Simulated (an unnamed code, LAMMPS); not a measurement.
# Glassy 75SrO-25TiO2 (mol %) (63 atoms): where an added charge goes, part 2 of 4

Aim: add and remove one electron in glassy 75SrO-25TiO2 (mol %) (63 atoms), with atoms held and relaxed, and read trapping energy and localisation.

unnamed code; Kohn-Sham DFT, PBE, PAW (set soft_1), plane waves.

The cell: 21 Sr, 7 Ti and 35 O. The quench rate of 25 K/ps is orders of magnitude faster than experiment. The network of bonds at the start is that of the classical potential that made the cell. Sampling is at Γ alone, for a cell whose shortest periodic width is 10 Å.

So far. Step 2 (Single point at the start): The r.m.s. force at the start is 0.76 eV/Å. Step 3 (Relaxation): The relaxation converged after 25 steps, 6.28 eV below its start, with a largest force component of 0.048 eV/Å.

## 4. Single point at the relaxed geometry

The electronic structure is read at the final geometry, in a run of its own.

The input, input.yaml:

```yaml
crystal:
  lattice:
    - [9.9912, 0.0, 0.0]
    - [0.0, 9.9912, 0.0]
    - [0.0, 0.0, 9.9912]
  atoms:
    - { symbol: Sr, position: [0.56887, 0.09532, 0.32141] }
    - { symbol: Sr, position: [0.83187, 0.78912, 0.71168] }
    - { symbol: Sr, position: [0.00831, 0.09984, 0.78081] }
    - { symbol: Sr, position: [0.92867, 0.22782, 0.47341] }
    - { symbol: Sr, position: [0.89467, 0.33413, 0.17862] }
    - { symbol: Sr, position: [0.50903, 0.78187, 0.54775] }
    [... 51 atom lines left out ...]
    - { symbol: O, position: [0.17275, 0.15349, 0.50958] }
    - { symbol: O, position: [0.8841, 0.79236, 0.17105] }
    - { symbol: O, position: [0.99818, 0.54034, 0.0899] }
    - { symbol: O, position: [0.85685, 0.07313, 0.27844] }
    - { symbol: O, position: [0.11869, 0.65111, 0.82462] }
    - { symbol: O, position: [0.15821, 0.30816, 0.8161] }
kpoints:
  mp_grid: { grid: [1, 1, 1] }
hamiltonian:
  xc: pbe
  pseudopotentials: { kind: paw, paw: { folder: soft_1 } }
scf:
  occupations: { method: gaussian, width: 0.05 }
output:
  forces: true
  stress: true
  populations: intrinsic
  dos:
    method: { smearing: { sigma: 0.08 } }
    de: 0.1
    projected: { site_lists: { O: [O], Sr: [Sr], Ti: [Ti] } }
  eigenvalues: true
  write_density: true
  write_potential: true
  volumetric_format: npy
```

The run is started by

```console
dft run input.yaml --threads 4 --pin off --max-ram 8192MiB --backend cpu --events-out ev --progress --plain --runs-dir out
```

Numbers of over 12 decimals in the logs are rounded to 6 here.

The program printed:

```text
[...]
Crystal: 63 atoms, lattice volume = 997.362 Å³
Basis set: ecut = 420 eV, 19549 PW (Γ), exchange–correlation on 144×144×144 points (8 copies of the dense FFT grid, shifted against one another)
Bands: 315, of which v1, the nominal top of the filled ones, is band 252 counted from 1 (251 counted from 0)
Symmetry: 1 space group operations
[...]
k-points: 1
[...]
SCF iter   1: F=—  HF=-111894.673103 eV  |F-HF|=—  |Δ(HF+E_count)|=         —  Δρ=6.51e-2  dr2=7.77e1  ethr=3.10e-3  ⟨swp⟩=9.0  Hψ=1749  notcnv=0  defer=22
[...]
SCF iter  12: F=-111876.824552 eV  HF=-111876.824552 eV  |F-HF|=1.56e-9  |Δ(HF+E_count)|=   4.44e-8  Δρ=1.20e-6  dr2=1.51e-8  ethr=1.98e-11  ⟨swp⟩=10.0  Hψ=2056  notcnv=0
SCF 1 converged in 12 iterations: F = -111876.824552 eV  dr2 = 1.51e-8
[...]
SCF converged after 12 iterations
Free energy (F): -111876.824552 eV
[...]
Internal energy: -111876.824552 eV  (E = F + TS)
E sigma→0 (E₀):  -111876.824552 eV
Fermi energy:    9.339860 eV
[...]
--- Forces (eV/Å), atoms counted from 1 ---
  atom   1  Sr     0.01002488     0.00439674     0.02171534
  atom   2  Sr     0.00166084     0.00361517    -0.00677119
  atom   3  Sr    -0.01167953     0.01681179    -0.00751872
  atom   4  Sr    -0.00626360     0.01477241    -0.00169663
  atom   5  Sr    -0.00728558     0.01218122     0.00740520
  atom   6  Sr     0.01843175    -0.00155866    -0.00365689
  atom   7  Sr     0.00545171    -0.00128837    -0.00103067
  atom   8  Sr    -0.01189927    -0.00785135    -0.00552702
  atom   9  Sr     0.01757903    -0.02227951     0.00548501
  atom  10  Sr    -0.00335378    -0.01156796     0.00782294
  atom  11  Sr    -0.00632170     0.00576324    -0.01876283
  atom  12  Sr     0.01430829    -0.00044609     0.01776795
  atom  13  Sr    -0.00289842     0.02537147     0.01382134
  atom  14  Sr    -0.00509878    -0.00511744     0.00982902
[...]
atom  62  O      0.00652356     0.01166214     0.00680829
  atom  63  O     -0.01044514     0.01238775     0.00051114
  max |Σ_I F_I| component: 6.01e-5 eV/Å
--- Stress (GPa, compression-positive) ---
        0.412377       0.545391      -0.376276
        0.545391       1.129560      -0.713414
       -0.376276      -0.713414       2.510093
  P = ⅓ Tr σ = 1.3507 GPa (13.507 kbar)
--- Band table (eV) ---
[...]
--- intrinsic populations: 63 sites ---
  site symbol       q [e]
     0     Sr      8.2912
     1     Sr      8.2908
     2     Sr      8.3111
[...]
62      O      7.6450
  spilling = -0.000000 (of n_electrons = 504.000000)
```

Wall time 15 s (4 threads of Arm Neoverse V2, shared host); peak memory 1.3 GiB.

The run gave:

| Quantity | Value |
| --- | --- |
| free energy | -111876.8246 eV |
| free energy per atom | -1775.8226 eV/atom |
| SCF cycles | 12 |
| pressure | 1.351 GPa |
| r.m.s. force component | 0.01173 eV/Å |
| longest force | 0.05512 eV/Å |
| Fermi energy | 9.34 eV |
| gap (highest filled to lowest empty level) | 2.801 eV |

Intrinsic-atomic-orbital charges by element and coordination:

| element | coordination | atoms | mean charge (e) | spread | least | most |
| --- | --- | --- | --- | --- | --- | --- |
| O | all | 35 | -1.26 | 0.209 | -1.69 | -0.916 |
| O | 3 | 2 | -0.917 | 0.0013 | -0.918 | -0.916 |
| O | 4 | 8 | -1.24 | 0.181 | -1.69 | -1.06 |
| O | 5 | 18 | -1.29 | 0.214 | -1.67 | -1.04 |
| O | 6 | 7 | -1.30 | 0.163 | -1.65 | -1.10 |
| Sr | all | 21 | 1.70 | 0.0095 | 1.68 | 1.72 |
| Sr | 5 | 2 | 1.70 | 0.0058 | 1.70 | 1.71 |
| Sr | 6 | 12 | 1.70 | 0.0101 | 1.68 | 1.72 |
| Sr | 7 | 4 | 1.70 | 0.0111 | 1.68 | 1.71 |
| Sr | 8 | 3 | 1.70 | 0.0057 | 1.69 | 1.71 |
| Ti | all | 7 | 1.18 | 0.0286 | 1.13 | 1.22 |
| Ti | 4 | 1 | 1.13 | 0 | 1.13 | 1.13 |
| Ti | 5 | 4 | 1.19 | 0.012 | 1.18 | 1.21 |
| Ti | 6 | 2 | 1.20 | 0.0271 | 1.17 | 1.22 |

Density of states as counts of states in windows of 1 eV (from the Fermi level), total and the larger projections:

| from (eV) | to (eV) | total | O p | Ti d | O s | Sr p |
| --- | --- | --- | --- | --- | --- | --- |
| -18 | -17 | 25.4 | 0.2 | 0.5 | 13.9 | 9.8 |
| -17 | -16 | 83.1 | 1.3 | 0.4 | 7.8 | 73.1 |
| -16 | -15 | 33.4 | 0.4 | 0.2 | 9.3 | 23.1 |
| -15 | -14 | 6.6 | 0.0 | 0.0 | 3.2 | 3.3 |
| -14 | -6 | 0.0 | 0.0 | 0.0 | 0.0 | 0.0 |
| -6 | -5 | 13.0 | 9.6 | 2.2 | 0.1 | 0.1 |
| -5 | -4 | 61.8 | 47.9 | 8.9 | 0.5 | 0.7 |
| -4 | -3 | 53.2 | 46.5 | 2.7 | 0.3 | 0.5 |
| -3 | -2 | 64.6 | 59.3 | 0.8 | 0.1 | 0.7 |
| -2 | -1 | 17.5 | 16.3 | 0.1 | 0.0 | 0.2 |
| -1 | 1 | 0.0 | 0.0 | 0.0 | 0.0 | 0.0 |
| 1 | 2 | 20.8 | 2.9 | 14.0 | 0.4 | 0.0 |
| 2 | 3 | 33.2 | 5.1 | 19.0 | 0.6 | 0.1 |
| 3 | 4 | 37.1 | 4.1 | 9.0 | 1.0 | 0.1 |

The curve was stored every 0.10 eV, coarse against its broadening of 0.08 eV, so these counts are rough.

Between -26 and -18 eV lie 47 more states.

The stored curve holds about 406 of the 504 electrons; the rest, give or take the few that broadening carries across the Fermi level, lie in deeper levels below its range.

The levels nearest the highest filled one (over half full), pooled over k-points and spins:

| level less the highest filled one (eV) | occupation |
| --- | --- |
| -0.490 | 2 |
| -0.416 | 2 |
| -0.332 | 2 |
| -0.291 | 2 |
| -0.204 | 2 |
| 0 | 2 |
| 2.80 | 0 |
| 2.89 | 0 |
| 2.97 | 0 |
| 3.03 | 0 |
| 3.08 | 0 |
| 3.18 | 0 |

Electrostatic potential energy in the ab plane at fractional z = 0.033, with atoms of Sr and Ti and O within 0.2 Å of it. With pseudopotentials it is smooth inside the atoms' cores, unlike the true potential.

Ten even steps from '0' (-70 eV) to '9' (13 eV), each cell a mean:
```
9999999989999999999720006899
9999999999999975579862248999
9999999999999964469988789999
9999999999999985579999999999
8999789999999999999999999877
5797669999999999999999998654
4688789999999998889999998544
4799999999999987778999998644
7899988889999987678999999866
8999853368999988788999999998
6898600028999999899999999997
7998600028999999999999999998
9999842268999999999999999999
9999988889999999999999999999
9999999999999999999999999999
9999999988999999999999999999
9999999866789999999999999999
9999998510278999999999999999
9999998300058999999999999999
9999998510278999999999999999
9999998866789999999999999999
9999999999999999999988889999
9988999999999999999874368999
9988999999999999999830016899
```
Columns run along a (10.0 Å; values clipped at the 3rd and 97th percentile), rows up along b (10.0 Å). Atoms in or near the plane, at fractional coordinates: Sr at (0.78, 0.98), Sr at (0.23, 0.53), Sr at (0.32, 0.22), Ti at (0.97, 0.71), O at (0.56, 0.89).

Valence density in the ab plane at fractional z = 0.033, with atoms of Sr and Ti and O within 0.2 Å of it. It is the smooth field of the valence electrons, not physical close to the nuclei.

Ten steps, logarithmic in the rise over the least value, from '0' (0 e/Å³) to '9' (11 e/Å³), each cell a mean:
```
1111112454311134432466665211
2111012343211357753356653212
2111111122112368873223432112
2112332111111357753101111122
3234553210111134431000011234
7445764210000011110000012578
8534553200000012221000113699
7422332100000123443100112689
5311233321001124543100111356
5422356652111123442100011234
6532566664111111222210001246
5432566664211111123321000235
3211356653122111123432000123
1100133321122111123321000111
0000011111111110011211000010
0000100122111000011100011110
0011112355421000000000112110
0011113566642000000001233210
0001114666652000000001344320
0000013566642000000001344310
0000001345421000000001233210
0011001122100000000023322100
1121111222100000000245653100
1222112344210011111366665210
```
Columns run along a (10.0 Å), rows up along b (10.0 Å). Atoms in or near the plane, at fractional coordinates: Sr at (0.78, 0.98), Sr at (0.23, 0.53), Sr at (0.32, 0.22), Ti at (0.97, 0.71), O at (0.56, 0.89).

Between filled and empty levels lie 2.80 eV (at Γ alone); a semilocal functional tends to put such gaps too low. In a disordered cell it changes from sample to sample, and tail or defect levels can set it. Mean intrinsic-atomic-orbital charges: O -1.26, Sr +1.70, Ti +1.18 e. The largest share in the top eV of filled states is O p (97 % of the projected weight), and in the lowest eV of empty states Ti d (74 % of the projected weight).

## 5. An extra electron, atoms held

The electron count changes by one with the atoms held: a vertical process, on a uniform background, with spin and a narrow Fermi–Dirac smearing. Its energy against the neutral cell hangs on the program's zero of potential.

The input, input.yaml:

```yaml
crystal:
  lattice:
    - [9.9912, 0.0, 0.0]
    - [0.0, 9.9912, 0.0]
    - [0.0, 0.0, 9.9912]
  atoms:
    [... the 63 atom lines of step 4 ...]
total_charge: -1
kpoints:
  mp_grid: { grid: [1, 1, 1] }
hamiltonian:
  xc: pbe
  pseudopotentials: { kind: paw, paw: { folder: soft_1 } }
scf:
  occupations: { method: fermi_dirac, width: 0.01 }
  lower_state_search: "off"
output:
  forces: true
  stress: true
  populations: true
  dos:
    method: { smearing: { sigma: 0.15 } }
    de: 0.1
    projected: { site_lists: { O: [O], Sr: [Sr], Ti: [Ti] } }
  eigenvalues: true
  write_density: true
  write_potential: true
  volumetric_format: npy
magnetization:
  spin_polarized: true
  initial_magnetization: 1
```

The program printed:

```text
[...]
Crystal: 63 atoms, lattice volume = 997.362 Å³
Basis set: ecut = 420 eV, 19549 PW (Γ), exchange–correlation on 144×144×144 points (8 copies of the dense FFT grid, shifted against one another)
Bands: 316, of which v1, the nominal top of the filled ones, is band 253 counted from 1 (252 counted from 0)
Symmetry: 1 space group operations
[...]
k-points: 1
[...]
Starting moments: Σ|m| = 1 μB on 63 of 63 sites
[...]
SCF iter   1: F=—  HF=-111885.628437 eV  |F-HF|=—  |Δ(HF+E_count)|=         —  Δρ=3.48e-2 (↑3.48e-2 ↓3.40e-2)  dr2=9.26e1  dr2_m=4.72e-2  M=1.000 μB ∫|m|=1.041 μB  β_m=1.00  ethr=3.10e-3  ⟨swp⟩=11.0  Hψ=3550  notcnv=0  defer=46
[...]
spin=Collinear: Resta preconditioning applied to the charge; magnetization (m = ρ↑ − ρ↓) channel mixes plain (no charge-response kernel on spin).
SCF iter   2: F=—  HF=-111871.907668 eV  |F-HF|=—  |Δ(HF+E_count)|=         —  Δρ=1.80e-2 (↑1.78e-2 ↓1.80e-2)  dr2=2.91e1  dr2_m=4.07e-3  M=1.000 μB ∫|m|=1.065 μB  β_m=0.30  ethr=3.10e-3  ⟨swp⟩=3.0  Hψ=968  notcnv=0  defer=116
[...]
SCF iter  11: F=—  HF=-111866.002917 eV  |F-HF|=—  |Δ(HF+E_count)|=   1.33e-3  Δρ=1.60e-3 (↑1.60e-3 ↓4.35e-4)  dr2=6.22e-2  dr2_m=5.36e-3  M=1.000 μB ∫|m|=1.091 μB  β_m=0.30  ethr=2.68e-5  ⟨swp⟩=5.5  Hψ=801  notcnv=0  defer=102
[...]
spin-set hold released at iteration 11 (site moments contracting): the magnetisation degrees of freedom join the quasi-Newton model from the next iteration; the mixer history was flushed
SCF iter  12: F=—  HF=-111866.009117 eV  |F-HF|=—  |Δ(HF+E_count)|=   6.20e-3  Δρ=3.60e-3 (↑3.60e-3 ↓4.15e-4)  dr2=3.25e-1  dr2_m=2.55e-2  M=1.000 μB ∫|m|=1.089 μB  β_m=0.15  ethr=1.23e-5  ⟨swp⟩=5.5  Hψ=1126  notcnv=0  defer=102  recentre
SCF iter  13: F=—  HF=-111866.002986 eV  |F-HF|=—  |Δ(HF+E_count)|=   6.13e-3  Δρ=1.33e-3 (↑1.33e-3 ↓3.03e-4)  dr2=3.74e-2  dr2_m=4.23e-3  M=1.000 μB ∫|m|=1.092 μB  β_m=0.15  ethr=1.23e-5  ⟨swp⟩=5.0  Hψ=1201  notcnv=0  defer=102
[...]
SCF iter  26: F=-111866.008259 eV  HF=-111866.008259 eV  |F-HF|=3.00e-8  |Δ(HF+E_count)|=   6.84e-9  Δρ=1.30e-6 (↑1.30e-6 ↓3.32e-7)  dr2=4.29e-8  dr2_m=3.33e-9  M=1.000 μB ∫|m|=1.114 μB  β_m=0.38  ethr=1.98e-11  ⟨swp⟩=23.0  Hψ=5803  notcnv=0
SCF iter  27: F=-111866.008259 eV  HF=-111866.008259 eV  |F-HF|=5.82e-10  |Δ(HF+E_count)|=   1.22e-9  Δρ=3.51e-7 (↑3.51e-7 ↓2.06e-7)  dr2=4.41e-9  dr2_m=2.04e-10  M=1.000 μB ∫|m|=1.114 μB  ethr=8.49e-12  ⟨swp⟩=6.5  Hψ=3387  notcnv=0
SCF 1 converged in 27 iterations: F = -111866.008259 eV  dr2 = 4.41e-9
[...]
SCF converged after 27 iterations
Magnetization: 1.0000 μB (253.0000 up, 252.0000 down)
Absolute magnetization: 1.1166 μB (∫|ρ↑−ρ↓|, with the PAW one-centre terms)
[...]
Per-site moments (μB) at R_I (Å): [(0.00704387, 0.968313), (0.00204795, 0.980360), (0.00212903, 1.016904), (0.00271223, 0.997286), (0.00173531, 0.988572), [...]
Free energy (F): -111866.008259 eV
[...]
Internal energy: -111865.998264 eV  (E = F + TS)
E sigma→0 (E₀):  -111866.003262 eV
Entropy (-TS):   -0.009995 eV (-0.159 meV/atom)
Fermi energy:    10.802778 eV
[...]
Σ components = -111866.008259   (vs F -111866.008259, Δ=0.00e0)
--- Forces (eV/Å), atoms counted from 1 ---
  atom   1  Sr     0.03628227     0.01408925    -0.12465365
  atom   2  Sr     0.00795420     0.07953229     0.01004046
  atom   3  Sr    -0.01514159    -0.09420119     0.00188259
  atom   4  Sr    -0.02135860    -0.10869965    -0.00511247
[...]
atom  63  O     -0.03468568     0.02020586     0.01613443
  max |Σ_I F_I| component: 1.68e-5 eV/Å
--- Stress (GPa, compression-positive) ---
       -0.041992       0.529491      -0.423493
        0.529491       0.659470      -0.687362
       -0.423493      -0.687362       2.115071
  P = ⅓ Tr σ = 0.9108 GPa (9.108 kbar)
--- Band table (eV) ---
[...]
--- Löwdin populations: 63 sites ---
  site symbol       q [e]    m [muB]
     0     Sr      8.3369     0.0536
     1     Sr      8.2963     0.0079
     2     Sr      8.3199     0.0150
[...]
62      O      7.3283     0.0014
  spilling = 0.013994 (of n_electrons = 505.000000)
```

The job ended after 41 s (4 threads; peak memory 2 GiB).

An extra electron, atoms held: the energy stands 10.8 eV above that of the reference, with a moment of 1.00 μB.

The levels nearest the highest filled one (over half full), pooled over k-points and spins:

| level less the highest filled one (eV) | occupation |
| --- | --- |
| -3.12 | 1 |
| -2.93 | 1 |
| -2.93 | 1 |
| 0 | 0.801 |
| 0.0278 | 0.199 |
| 0.106 | 0 |
| 0.160 | 0 |
| 0.177 | 0 |

Spin density in the ab plane at fractional z = 0.033, with atoms of Sr and Ti and O within 0.2 Å of it.

Ten even steps from '0' (-0.37 × 1e-2 e/Å³) to '9' (1.04 × 1e-2 e/Å³), each cell a mean:
```
3222222332222222222355233333
2222222222222238952343244333
2222222222222245752222233322
2222222232222220022222333222
3322222233222222233333322332
5332122233222333443333322344
4322222222223334444333222356
5322222222222334554332223455
3222222222222223343322223332
2222222222222222222222222222
3222233333222222222222222222
2222344443222222222222222222
2222233332222222222222222222
2222222222222222222222332222
2222222333333233333333333332
2222223333333333333333333333
3222222222233344555443322233
3333332222233456677643222223
3333333233234567888753222223
3333333223234567999753222223
3333333322234567899753222223
3333333332333456788743222223
3333333333233345566533542233
3222223332223333343336532333
```
Columns run along a (10.0 Å), rows up along b (10.0 Å). Atoms in or near the plane, at fractional coordinates: Sr at (0.78, 0.98), Sr at (0.23, 0.53), Sr at (0.32, 0.22), Ti at (0.97, 0.71), O at (0.56, 0.89).

(Part 2 of 4 ends here.)

[Logs are printed without paths, hosts, clocks, repeated set-up lines and the standing remarks that a program may print on its own settings, such as how far it seeks lower states.]

[Hosts, paths, dates, database ids (printed as entryN), source tags and the programs' standing remarks are cut or masked in the printed files.]
